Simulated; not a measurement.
# FeCo/AlN/Ag: predicting the conductance of a thicker barrier

How it was computed: unnamed code, plane waves with PAW datasets, PBE. Interfaces are relaxed in a short slab (with D3(BJ) where the barrier is layered), set between ideal electrode layers that go on as semi-infinite leads, and the zero-bias conductance G at 300 K comes from T(E) on a typed mesh. The error is the largest of the program's estimates from energy step, mesh, the leads' potential steps and neutrality; its separate bound for narrow resonances between the energies solved isn't counted and can be far larger. The lower electrode is FeCo (B2 001), the upper Ag (fcc 001) and the barrier AlN (rock salt 001), on a net of side 2.859 Å; d is the distance between the electrodes' last planes. The runs are spin-polarised, with magnetic electrodes parallel.

What is known so far:

```tsv
planes in the barrier	d (Å)	G (S/m²)	error (%)	lead step (meV)
2	6.69	2.28e13	12	25
3	8.74	4.74e12	28	25
4	10.79	7.38e11	21	25
```

**Question.** A further run has 5 planes, d = 12.83 Å. Fit G ∝ exp(−βd) to the rows shown and predict its conductance.

A: Take y = ln G: 30.76, 29.19 and 27.33. The means are d = 8.74 Å and y = 29.09; Σ(Δd Δy) = −7.03 and Σ(Δd)² = 8.40, so the slope is −0.837 Å⁻¹ (β = 0.837 Å⁻¹). At d = 12.83 Å, y = 29.09 − 0.837 × 4.09 = 25.67, or G = 1.41e11 S/m².

**The withheld run.** The run gave 1.28e11 S/m², with an error estimate of 20 % and a lead step of 25 meV. The prediction is 1.1 times that, too high by 10 %. That lies within the runs' own error estimates, carried through the fit.

**Limits.** The interfaces are ideal, one cell wide, strained to a common net and relaxed from one registry with their symmetry kept. PBE's gaps are too small, so true decay constants are likely larger where the Fermi level lies deep in a gap. No spin-orbit coupling, phonons, disorder or image charges enter. The rows shown are chosen by tests on error estimates (under 100 to 120 %), lead steps (under 150 meV, though the program warns over 25), intact interfaces and, for fits, a steady trend in the rows shown; the data set holds 414 series of this kind, and not all pass.

Wall times in the study that this comes from, which may hold more runs than are used here (cutoff 420 eV), all on 4 threads of Arm Neoverse V1, shared host:

| run | level | formula | atoms | k-mesh | wall time |
| --- | --- | --- | --- | --- | --- |
| cell relaxation | PBE, spin-polarised | FeCo | 2 | 12×12×11 | 9.9 s |
| cell relaxation | PBE | Ag | 2 | 12×12×7 | 3.5 s |
| relaxation of atoms | PBE, spin-polarised | Al2FeCoAg2N2 | 16 | 8×8×1 | 4.4 min |
| SCF and transmission | PBE, spin-polarised | Al2Fe7Co8Ag8N2 | 27 | 10×10×1 | 14 min |
| SCF and transmission | PBE, spin-polarised | Al3Fe7Co8Ag8N3 | 29 | 10×10×1 | 16 min |
| SCF and transmission | PBE, spin-polarised | Al4Fe7Co8Ag8N4 | 31 | 10×10×1 | 17 min |
| SCF and transmission | PBE, spin-polarised | Al5Fe7Co8Ag8N5 | 33 | 10×10×1 | 17 min |

[Logs are printed without paths, hosts, clocks, repeated set-up lines and the standing remarks that a program may print on its own settings, such as how far it seeks lower states.]
